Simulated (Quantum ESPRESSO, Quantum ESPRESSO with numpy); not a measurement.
# Carriers in AlN

Wanted: the gap, valleys, effective masses and constant-relaxation-time transport of AlN.

Program: Quantum ESPRESSO 7.5. Level of theory: DFT PBEsol, scalar-relativistic, plane waves, GBRV ultrasoft pseudopotentials. Results are calculated unless marked as measured.

Most raw output is cut from this account.

The structure was built from a prototype and need not be the compound's stable phase.

### 1. Starting point

Symmetry: F-43m, No. 216, cubic system. Conventional cell: a = 4.380 Å, b = 4.380 Å, c = 4.380 Å, α = 90.00°, β = 90.00°, γ = 90.00°. Al has 4 N at 1.90 Å nearest. Nearest to N lie 4 Al at 1.90 Å. Farther neighbours and most contacts between anions are not listed.

### 2. A first look on a coarse mesh

A cheap first run: it tells metal from semiconductor and sets the mesh and the occupations of what follows.

Input file probe.in:

```
&CONTROL
  calculation = 'scf'
  prefix      = 'x'
  outdir      = './tmp'
  pseudo_dir  = './pseudo'
  tprnfor     = .true.
  tstress     = .true.
  verbosity   = 'high'
/
&SYSTEM
  ibrav       = 0
  nat         = 2
  ntyp        = 2
  ecutwfc     = 45.0
  ecutrho     = 270.0
  occupations = 'smearing'
  smearing    = 'gaussian'
  degauss     = 0.01
/
&ELECTRONS
  conv_thr         = 1.0d-07
  mixing_beta      = 0.7
  electron_maxstep = 100
/
ATOMIC_SPECIES
 Al     26.9815  Al.upf
 N      14.0070  N.upf
CELL_PARAMETERS angstrom
     0.000000000    2.190000000    2.190000000
     2.190000000    0.000000000    2.190000000
     2.190000000    2.190000000    0.000000000
ATOMIC_POSITIONS crystal
 Al     0.000000000   0.000000000   0.000000000
 N      0.250000000   0.250000000   0.250000000
K_POINTS automatic
 8 8 8 0 0 0
```

On the command line:

```
OMP_NUM_THREADS=1 mpirun -n 8 pw.x -nk 8 -in probe.in > probe.out
```

Wall time 1.3 s (8 MPI ranks of Arm Neoverse V1, shared host); peak memory 0.08 GiB; 9.4 s of CPU time.

Numbers from this step:

| Item | Value |
| --- | --- |
| free energy | -366.9217 eV |
| energy per atom | -183.4609 eV |
| volume per atom | 10.50 Å³ |
| pressure | -0.03500 GPa |
| gap on the ground-state mesh | 3.176 eV |

The cell starts near rest (0.0 GPa), and the mesh shows a gap of 3.18 eV.

### 3. Relaxing the structure

Band edges move by tens of meV for each per cent of volume, so cell and ions are relaxed before anything is read from the bands.

Input file relax.in:

```
&CONTROL
  calculation   = 'vc-relax'
  prefix        = 'x'
  outdir        = './tmp'
  pseudo_dir    = './pseudo'
  tprnfor       = .true.
  tstress       = .true.
  forc_conv_thr = 2.0d-05
  etot_conv_thr = 1.0d-07
  nstep         = 40
/
&SYSTEM
  ibrav       = 0
  nat         = 2
  ntyp        = 2
  ecutwfc     = 45.0
  ecutrho     = 270.0
  occupations = 'fixed'
  nbnd        = 6
/
&ELECTRONS
  conv_thr         = 1.0d-11
  mixing_beta      = 0.7
  electron_maxstep = 100
/
&IONS
/
&CELL
  press_conv_thr = 0.1
/
ATOMIC_SPECIES
 Al     26.9815  Al.upf
 N      14.0070  N.upf
CELL_PARAMETERS angstrom
     0.000000000    2.190000000    2.190000000
     2.190000000    0.000000000    2.190000000
     2.190000000    2.190000000    0.000000000
ATOMIC_POSITIONS crystal
 Al     0.000000000   0.000000000   0.000000000
 N      0.250000000   0.250000000   0.250000000
K_POINTS automatic
 8 8 8 0 0 0
```

On the command line:

```
OMP_NUM_THREADS=1 mpirun -n 8 pw.x -nk 8 -in relax.in > relax.out
```

Run time: 2.5 s. Hardware: 8 MPI ranks; peak memory 0.08 GiB; 19 s of CPU time.

Little changed from the start: no atom moved by 0.005 Å and no cell edge by 0.1 %.

Numbers from this step:

```
pressure                     : -0.002 GPa
gap on the ground-state mesh : 3.177 eV
```

### 4. Ground state

The self-consistent density of the unstrained cell, on which its band runs build.

Input file scf.in:

```
&CONTROL
  calculation = 'scf'
  prefix      = 'x'
  outdir      = './tmp'
  pseudo_dir  = './pseudo'
  tprnfor     = .true.
  tstress     = .true.
/
&SYSTEM
  ibrav       = 0
  nat         = 2
  ntyp        = 2
  ecutwfc     = 45.0
  ecutrho     = 270.0
  occupations = 'fixed'
  nbnd        = 6
/
&ELECTRONS
  conv_thr         = 1.0d-12
  mixing_beta      = 0.7
  electron_maxstep = 100
/
ATOMIC_SPECIES
 Al     26.9815  Al.upf
 N      14.0070  N.upf
CELL_PARAMETERS angstrom
     0.000000000    2.190000000    2.190000000
     2.190000000    0.000000000    2.190000000
     2.190000000    2.190000000    0.000000000
ATOMIC_POSITIONS crystal
 Al     0.000000000   0.000000000   0.000000000
 N      0.250000000   0.250000000   0.250000000
K_POINTS automatic
 8 8 8 0 0 0
```

On the command line:

```
OMP_NUM_THREADS=1 mpirun -n 8 pw.x -nk 8 -in scf.in > scf.out
```

Run time: 1.6 s. Hardware: 8 MPI ranks; peak memory 0.08 GiB; 12 s of CPU time.

At this level the gap is 3.18 eV on the k-mesh of the self-consistent run, which can miss the band edges.

### 5. Band mesh and path

A mesh of 18×18×18 points at fixed density shows where the extrema lie and feeds the interpolation.

Input file nscf.in:

```
&CONTROL
  verbosity = 'high'
  calculation = 'nscf'
  prefix      = 'x'
  outdir      = './tmp'
  pseudo_dir  = './pseudo'
/
&SYSTEM
  nbnd = 12
  ibrav       = 0
  nat         = 2
  ntyp        = 2
  ecutwfc     = 45.0
  ecutrho     = 270.0
  occupations = 'fixed'
/
&ELECTRONS
  diago_full_acc = .true.
  diago_thr_init = 1.0d-9
  conv_thr         = 1.0d-12
  mixing_beta      = 0.7
  electron_maxstep = 100
/
ATOMIC_SPECIES
 Al     26.9815  Al.upf
 N      14.0070  N.upf
CELL_PARAMETERS angstrom
     0.000000000    2.190000000    2.190000000
     2.190000000    0.000000000    2.190000000
     2.190000000    2.190000000    0.000000000
ATOMIC_POSITIONS crystal
 Al     0.000000000   0.000000000   0.000000000
 N      0.250000000   0.250000000   0.250000000
K_POINTS automatic
 18 18 18 0 0 0
```

On the command line:

```
OMP_NUM_THREADS=1 mpirun -n 8 pw.x -nk 8 -in nscf.in > nscf.out
```

Run time: 2.6 s. Hardware: 8 MPI ranks; peak memory 0.08 GiB.

Numbers from this step:

```
gap on the band mesh : 3.177 eV
```

### 6. Bands along a path

The levels are followed along a path through the zone.

A path through the symmetry points, for the eye.

bands.in, as its differences from nscf.in of step 5:

```diff
@@ -2,3 +2,3 @@
   verbosity = 'high'
-  calculation = 'nscf'
+  calculation = 'bands'
   prefix      = 'x'
@@ -33,3 +33,12 @@
  N      0.250000000   0.250000000   0.250000000
-K_POINTS automatic
- 18 18 18 0 0 0
+K_POINTS crystal
+ 50
+   0.000000000  0.000000000  0.000000000 1
+  -0.062500000 -0.062500000  0.000000000 1
+  -0.125000000 -0.125000000  0.000000000 1
+  -0.187500000 -0.187500000  0.000000000 1
+  -0.250000000 -0.250000000  0.000000000 1
+  -0.312500000 -0.312500000  0.000000000 1
+  -0.375000000 -0.375000000  0.000000000 1
+  -0.437500000 -0.437500000  0.000000000 1
+      [... 42 more points cut here ...]
```

On the command line:

```
OMP_NUM_THREADS=1 mpirun -n 8 pw.x -nk 8 -in bands.in > bands.out
```

Run time: 1.4 s. Hardware: 8 MPI ranks; peak memory 0.08 GiB.

Electronic bands along the path, in eV, zero at the Fermi or highest occupied level of the dense run; v1 is the highest filled band, c1 the lowest empty one:

| point | v3 | v2 | v1 | c1 |
| --- | --- | --- | --- | --- |
| Γ | 0.00 | 0.00 | 0.00 | 4.03 |
| halfway | -2.91 | -1.01 | -1.01 | 5.81 |
| X | -4.96 | -1.83 | -1.83 | 3.18 |
| halfway | -4.79 | -2.53 | -1.72 | 3.81 |
| U | -4.32 | -3.71 | -1.42 | 5.02 |
| jump to K | -4.32 | -3.71 | -1.42 | 5.02 |
| halfway | -3.59 | -1.54 | -0.22 | 7.18 |
| Γ | 0.00 | 0.00 | 0.00 | 4.03 |
| halfway | -3.30 | -0.27 | -0.27 | 6.28 |
| L | -5.94 | -0.50 | -0.50 | 7.15 |
| halfway | -5.22 | -2.27 | -1.16 | 6.95 |
| W | -3.85 | -3.49 | -2.78 | 5.93 |
| halfway | -4.62 | -2.46 | -2.36 | 4.43 |
| X | -4.96 | -1.83 | -1.83 | 3.18 |

On this path the gap is indirect, 3.18 eV, with the valence top at Γ and the conduction bottom at X. The least direct gap is 4.03 eV.

### 7. Effective masses

The curvature is taken from levels at small steps around each extremum, in 13 directions and at two step lengths.

bands.in: that of step 6 with these lines changed.

```diff
@@ -34,11 +34,11 @@
 K_POINTS crystal
- 50
-   0.000000000  0.000000000  0.000000000 1
-  -0.062500000 -0.062500000  0.000000000 1
-  -0.125000000 -0.125000000  0.000000000 1
-  -0.187500000 -0.187500000  0.000000000 1
-  -0.250000000 -0.250000000  0.000000000 1
-  -0.312500000 -0.312500000  0.000000000 1
-  -0.375000000 -0.375000000  0.000000000 1
-  -0.437500000 -0.437500000  0.000000000 1
-      [... 42 more points cut here ...]
+ 159
+   0.000000000 -0.500000000 -0.500000000 1
+   0.000000000 -0.486058027 -0.486058027 1
+   0.013941973 -0.500000000 -0.486058027 1
+   0.013941973 -0.486058027 -0.500000000 1
+   0.009858464 -0.490141536 -0.480283073 1
+  -0.009858464 -0.490141536 -0.500000000 1
+   0.009858464 -0.480283073 -0.490141536 1
+  -0.009858464 -0.500000000 -0.490141536 1
+      [... 151 more points cut here ...]
```

Wall time 2.8 s (8 MPI ranks); peak memory 0.08 GiB; 22 s of CPU time.

Numbers from this step:

| Property | Result |
| --- | --- |
| gap | 3.177 eV |
| least direct gap at the extrema | 4.032 eV |

Principal masses from central differences at 0.008 and 0.03 1/Å; none where several bands meet, where no mass tensor could be fitted or where the gap at the point is too small for a parabola; 0.04 and 0.08 1/Å away from Γ, extrapolated to zero step, since the plane-wave count jumps with k. Band extrema:

| band | point | k1 | k2 | k3 | valleys in the zone | degeneracy | E - E_VBM (eV) | direct gap there (eV) | m1 (m_e) | m2 (m_e) | m3 (m_e) | DOS mass of one valley (m_e) | conductivity mass (m_e) | non-parabolicity (1/eV) |
| --- | --- | --- | --- | --- | --- | --- | --- | --- | --- | --- | --- | --- | --- | --- |
| conduction | X | 0 | -0.5 | -0.5 | 3 | 1 | 3.177 | 5.006 | 0.317 | 0.317 | 0.525 | 0.375 | 0.366 | - |
| conduction | Γ | 0 | 0 | 0 | 1 | 1 | 4.032 | 4.032 | 0.283 | 0.283 | 0.283 | 0.283 | 0.283 | - |
| valence | Γ | 0 | 0 | 0 | 1 | 3 | 0 | 4.032 | - | - | - | - | - | - |

Cartesian directions of the cell. Directional masses, by row:

| band | point | branch from the edge | offset from the edge (eV) | m along 100 (m_e) | m along 010 (m_e) | m along 001 (m_e) | m along 110 (m_e) | m along 101 (m_e) | m along 011 (m_e) | m along 111 (m_e) |
| --- | --- | --- | --- | --- | --- | --- | --- | --- | --- | --- |
| conduction | X | 1 | 0 | 0.525 | 0.317 | 0.317 | 0.396 | 0.396 | 0.317 | 0.366 |
| conduction | Γ | 1 | 0 | 0.283 | 0.283 | 0.283 | 0.283 | 0.283 | 0.283 | 0.283 |
| valence | Γ | 1 | 0 | 1.39 | 1.39 | 1.39 | - | - | - | 4.14 |
| valence | Γ | 2 | 0 | 1.39 | 1.39 | 1.39 | 1.39 | 1.39 | 1.39 | 4.14 |
| valence | Γ | 3 | 0 | 0.309 | 0.309 | 0.309 | 0.253 | 0.253 | 0.253 | 0.238 |

Band alignment, in eV, zero at the valence-band maximum:

|  | energy (eV) |
| --- | --- |
| conduction X | 3.18 |
| conduction Γ | 4.03 |
| valence Γ | 0.00 |
| valence Γ | 0.00 |
| valence Γ | 0.00 |

The refined gap is 3.177 eV, within a few meV of the value on the ground-state mesh. The valence top is threefold here, which spin–orbit coupling would split.

### 8. Boltzmann transport at constant relaxation time

Boltzmann transport with one relaxation time: doping only moves the chemical potential, and τ drops out of the Seebeck and Hall coefficients.

This step: DFT PBEsol, scalar-relativistic, plane waves, GBRV ultrasoft pseudopotentials (Quantum ESPRESSO with numpy post-processing).

Numbers from this step:

```yaml
hole_density_of_states_mass_at_300_k: 7.87 m_e, all valleys
electron_density_of_states_mass_at_300_k: 0.784 m_e, all valleys; rough where light
gap_used: 3.177 eV
```

Rigid bands, constant relaxation time; rows that the mesh does not resolve are left out; x, y and z agree. Transport, by row, the first 40 of 47 rows:

| T (K) | doping (cm^-3, + holes) | mu - E_VBM (eV) | S x (uV/K) | sigma/tau x (1/(Ω m s)) | kappa_e/tau x (W/(m K s)) | S² sigma/tau x (W/(m K² s)) | R_H, B along z (cm³/C) | Lorenz number (1e-8 V²/K²) | conductivity mass (m_e) | minority/majority carriers | mean S with tau ~ 1/DOS (uV/K) |
| --- | --- | --- | --- | --- | --- | --- | --- | --- | --- | --- | --- |
| 300 | -1.00e21 | 3.611 | -25 | 6.66e19 | 4.83e14 | 4.15e10 | -0.00614 | 2.42 | 0.423 | 1.20e-61 | -14.5 |
| 300 | -3.00e20 | 3.376 | -52.8 | 2.15e19 | 1.49e14 | 5.99e10 | -0.0204 | 2.32 | 0.394 | 3.50e-57 | -32.8 |
| 300 | -1.00e20 | 3.269 | -101.8 | 7.38e18 | 4.74e13 | 7.64e10 | -0.0611 | 2.14 | 0.382 | 6.60e-55 | -72.2 |
| 300 | -1.00e19 | 3.167 | -267.3 | 7.52e17 | 4.29e12 | 5.37e10 | -0.611 | 1.9 | 0.375 | 3.40e-52 | -222.6 |
| 300 | -3.00e18 | 3.133 | -367.8 | 2.26e17 | 1.27e12 | 3.06e10 | -2.04 | 1.87 | 0.374 | 4.30e-51 | -321.6 |
| 300 | -1.00e18 | 3.103 | -461.5 | 7.55e16 | 4.22e11 | 1.61e10 | -6.11 | 1.86 | 0.373 | 4.10e-50 | -414.9 |
| 300 | -1.00e17 | 3.043 | -659.5 | 7.55e15 | 4.21e10 | 3.28e9 | -61.1 | 1.86 | 0.373 | 4.10e-48 | -612.7 |
| 300 | 1.00e17 | 0.2228 | 920.5 | 2.41e15 | 1.19e10 | 2.04e9 | 52.1 | 1.65 | 1.17 | 4.10e-48 | 884.2 |
| 300 | 1.00e18 | 0.1633 | 722.1 | 2.41e16 | 1.19e11 | 1.26e10 | 5.21 | 1.65 | 1.17 | 4.10e-50 | 685.8 |
| 300 | 3.00e18 | 0.1348 | 627.5 | 7.23e16 | 3.58e11 | 2.85e10 | 1.73 | 1.65 | 1.17 | 4.60e-51 | 591.2 |
| 300 | 1.00e19 | 0.1036 | 523.9 | 2.41e17 | 1.19e12 | 6.60e10 | 0.52 | 1.65 | 1.17 | 4.10e-52 | 487.7 |
| 300 | 3.00e19 | 0.0748 | 429.6 | 7.20e17 | 3.58e12 | 1.33e11 | 0.173 | 1.66 | 1.17 | 4.50e-53 | 393.7 |
| 300 | 1.00e20 | 0.0422 | 327.1 | 2.38e18 | 1.20e13 | 2.55e11 | 0.0516 | 1.68 | 1.18 | 3.80e-54 | 292.3 |
| 300 | 3.00e20 | 0.0098 | 236 | 6.98e18 | 3.64e13 | 3.89e11 | 0.0169 | 1.74 | 1.21 | 3.70e-55 | 203.8 |
| 300 | 1.00e21 | -0.0355 | 144.2 | 2.19e19 | 1.26e14 | 4.56e11 | 0.00485 | 1.91 | 1.28 | 1.90e-56 | 117.2 |
| 600 | -1.00e21 | 3.606 | -48.8 | 6.63e19 | 9.28e14 | 1.58e11 | -0.00614 | 2.33 | 0.425 | 7.00e-31 | -28.3 |
| 600 | -3.00e20 | 3.366 | -99.8 | 2.12e19 | 2.73e14 | 2.11e11 | -0.0204 | 2.14 | 0.398 | 2.40e-28 | -67.3 |
| 600 | -1.00e20 | 3.247 | -170.6 | 7.26e18 | 8.61e13 | 2.11e11 | -0.0612 | 1.98 | 0.388 | 7.30e-27 | -130.5 |
| 600 | -3.00e19 | 3.161 | -264.1 | 2.20e18 | 2.49e13 | 1.53e11 | -0.204 | 1.89 | 0.384 | 1.30e-25 | -219 |
| 600 | -1.00e19 | 3.097 | -355.6 | 7.35e17 | 8.21e12 | 9.30e10 | -0.612 | 1.86 | 0.383 | 1.30e-24 | -308.7 |
| 600 | -3.00e18 | 3.032 | -458.2 | 2.21e17 | 2.45e12 | 4.64e10 | -2.04 | 1.85 | 0.383 | 1.50e-23 | -410.6 |
| 600 | -1.00e18 | 2.974 | -552.6 | 7.36e16 | 8.16e11 | 2.25e10 | -6.12 | 1.85 | 0.383 | 1.40e-22 | -504.8 |
| 600 | -1.00e17 | 2.855 | -750.9 | 7.37e15 | 8.15e10 | 4.15e9 | -61.2 | 1.85 | 0.383 | 1.40e-20 | -702.9 |
| 600 | 1.00e17 | 0.4917 | 1006 | 2.14e15 | 2.19e10 | 2.16e9 | 48.1 | 1.71 | 1.32 | 1.40e-20 | 972.7 |
| 600 | 1.00e18 | 0.3727 | 807.6 | 2.14e16 | 2.19e11 | 1.40e10 | 4.81 | 1.71 | 1.32 | 1.40e-22 | 774.3 |
| 600 | 3.00e18 | 0.3158 | 712.9 | 6.42e16 | 6.58e11 | 3.26e10 | 1.6 | 1.71 | 1.32 | 1.60e-23 | 679.6 |
| 600 | 1.00e19 | 0.2535 | 609.2 | 2.14e17 | 2.19e12 | 7.94e10 | 0.481 | 1.71 | 1.32 | 1.40e-24 | 575.9 |
| 600 | 3.00e19 | 0.1964 | 514.7 | 6.41e17 | 6.59e12 | 1.70e11 | 0.16 | 1.71 | 1.32 | 1.60e-25 | 481.5 |
| 600 | 1.00e20 | 0.133 | 411.4 | 2.13e18 | 2.20e13 | 3.61e11 | 0.0479 | 1.72 | 1.32 | 1.40e-26 | 378.5 |
| 600 | 3.00e20 | 0.0731 | 318.2 | 6.35e18 | 6.64e13 | 6.43e11 | 0.0159 | 1.74 | 1.33 | 1.40e-27 | 286 |
| 600 | 1.00e21 | -3.00e-4 | 219.3 | 2.07e19 | 2.26e14 | 9.96e11 | 0.00466 | 1.82 | 1.36 | 1.00e-28 | 189.1 |
| 900 | -1.00e21 | 3.597 | -72 | 6.57e19 | 1.33e15 | 3.41e11 | -0.00614 | 2.24 | 0.429 | 1.70e-20 | -42.9 |
| 900 | -3.00e20 | 3.346 | -137.7 | 2.09e19 | 3.83e14 | 3.97e11 | -0.0204 | 2.03 | 0.404 | 1.40e-18 | -98.4 |
| 900 | -1.00e20 | 3.209 | -217.6 | 7.12e18 | 1.23e14 | 3.37e11 | -0.0613 | 1.92 | 0.396 | 2.50e-17 | -172.8 |
| 900 | -3.00e19 | 3.097 | -315.5 | 2.16e18 | 3.61e13 | 2.14e11 | -0.204 | 1.86 | 0.392 | 3.50e-16 | -268 |
| 900 | -1.00e19 | 3.006 | -408.4 | 7.20e17 | 1.20e13 | 1.20e11 | -0.613 | 1.84 | 0.391 | 3.40e-15 | -359.9 |
| 900 | -3.00e18 | 2.91 | -511.5 | 2.16e17 | 3.58e12 | 5.66e10 | -2.04 | 1.84 | 0.391 | 3.90e-14 | -462.7 |
| 900 | -1.00e18 | 2.825 | -606 | 7.21e16 | 1.19e12 | 2.65e10 | -6.13 | 1.84 | 0.391 | 3.50e-13 | -557.1 |
| 900 | -1.00e17 | 2.646 | -804.4 | 7.21e15 | 1.19e11 | 4.66e9 | -61.3 | 1.84 | 0.391 | 3.50e-11 | -755.4 |
| 900 | 1.00e17 | 0.779 | 1057 | 2.03e15 | 3.21e10 | 2.27e9 | 45.6 | 1.76 | 1.39 | 3.50e-11 | 1022 |

Mean of the diagonal. The Seebeck coefficient by p-type doping:

| p-type doping (cm^-3) | 300 K (μV/K) | 600 K (μV/K) | 900 K (μV/K) |
| --- | --- | --- | --- |
| 1.0e17 | 920 | 1006 | 1057 |
| 1.0e18 | 722 | 808 | 859 |
| 3.0e18 | 628 | 713 | 764 |
| 1.0e19 | 524 | 609 | 660 |
| 3.0e19 | 430 | 515 | 566 |
| 1.0e20 | 327 | 411 | 462 |
| 3.0e20 | 236 | 318 | 368 |
| 1.0e21 | 144 | 219 | 267 |

The density of states by energy, zero at the valence-band maximum; read off at these points:

| energy (eV) | density of states (states/eV/cell) |
| --- | --- |
| -1.40 | 1.64 |
| -1.20 | 1.63 |
| -1.00 | 1.69 |
| -0.80 | 1.75 |
| -0.60 | 1.83 |
| -0.54 | 1.89 |
| -0.40 | 1.31 |
| -0.20 | 0.925 |
| 0.00 | 0.223 |
| 0.20 | 0 |
| 0.40 | 0 |
| 0.60 | 0 |
| 0.80 | 0 |
| 1.00 | 0 |
| 1.20 | 0 |
| 1.40 | 0 |
| 1.60 | 0 |
| 1.80 | 0 |
| 2.00 | 0 |
| 2.20 | 0 |
| 2.40 | 0 |
| 2.60 | 0 |
| 2.80 | 0 |
| 3.00 | 0 |
| 3.20 | 0.0135 |
| 3.40 | 0.0500 |
| 3.60 | 0.0755 |
| 3.80 | 0.0975 |
| 4.00 | 0.123 |
| 4.20 | 0.158 |
| 4.40 | 0.191 |
| 4.60 | 0.221 |

Settings: bands on 18×18×18 points, 1247 star functions (5 a point), sums on 108×108×108; no shift of the gap.

The thermal density-of-states mass of electrons, 0.78 mₑ, agrees with 0.78 mₑ from the curvature and the valley count.

### 9. Outcome

- gap: 3.177 eV, indirect
- valence-band maximum: Γ
- conduction-band minimum: X
- electron masses (mₑ): 0.317, 0.317, 0.525
- electron valleys: 3
- hole masses along [100], from the top branch down (mₑ): 1.39, 1.39, 0.309
- hole masses along [111], from the top branch down (mₑ): 4.14, 4.14, 0.238
- Seebeck coefficient at 300 K, n-type 1e19 cm⁻³ (x, y, z): -267, -267, -267 µV/K
- Seebeck coefficient at 300 K, p-type 1e19 cm⁻³ (x, y, z): 524, 524, 524 µV/K

What this shows: AlN has an indirect gap of 3.18 eV at this level, from Γ to X, with conductivity masses of 0.37 mₑ (from the curvature) for electrons and 1.2 mₑ (thermal average) for holes. The conduction valley is anisotropic: its heaviest mass is 1.7 times its lightest. The valence top is 3-fold degenerate, so holes have several branches whose masses depend on direction. At 1e20 cm⁻³ and 300 K the power factor over τ is larger for holes, by a factor of 3.3; equal relaxation times are assumed, which favours heavy bands. Between 1e17 and 1e18 cm⁻³ the Seebeck coefficient of holes falls by 198 µV/K, the (k/e) ln 10 = 198 µV/K a decade of a non-degenerate gas. Semilocal functionals usually give gaps that are too small, and light masses that are too light along with them. Without spin–orbit coupling the valence top is threefold; the coupling would split off one band and change the heavy-hole masses.

[Launcher and loader lines and one remark on files are left out of these logs.]

[Logs are printed without paths, hosts, clocks, repeated set-up lines and the standing remarks that a program may print on its own settings, such as how far it seeks lower states.]

[Hosts, paths, dates, database ids (printed as entryN), source tags and the programs' standing remarks are cut or masked in the printed files.]
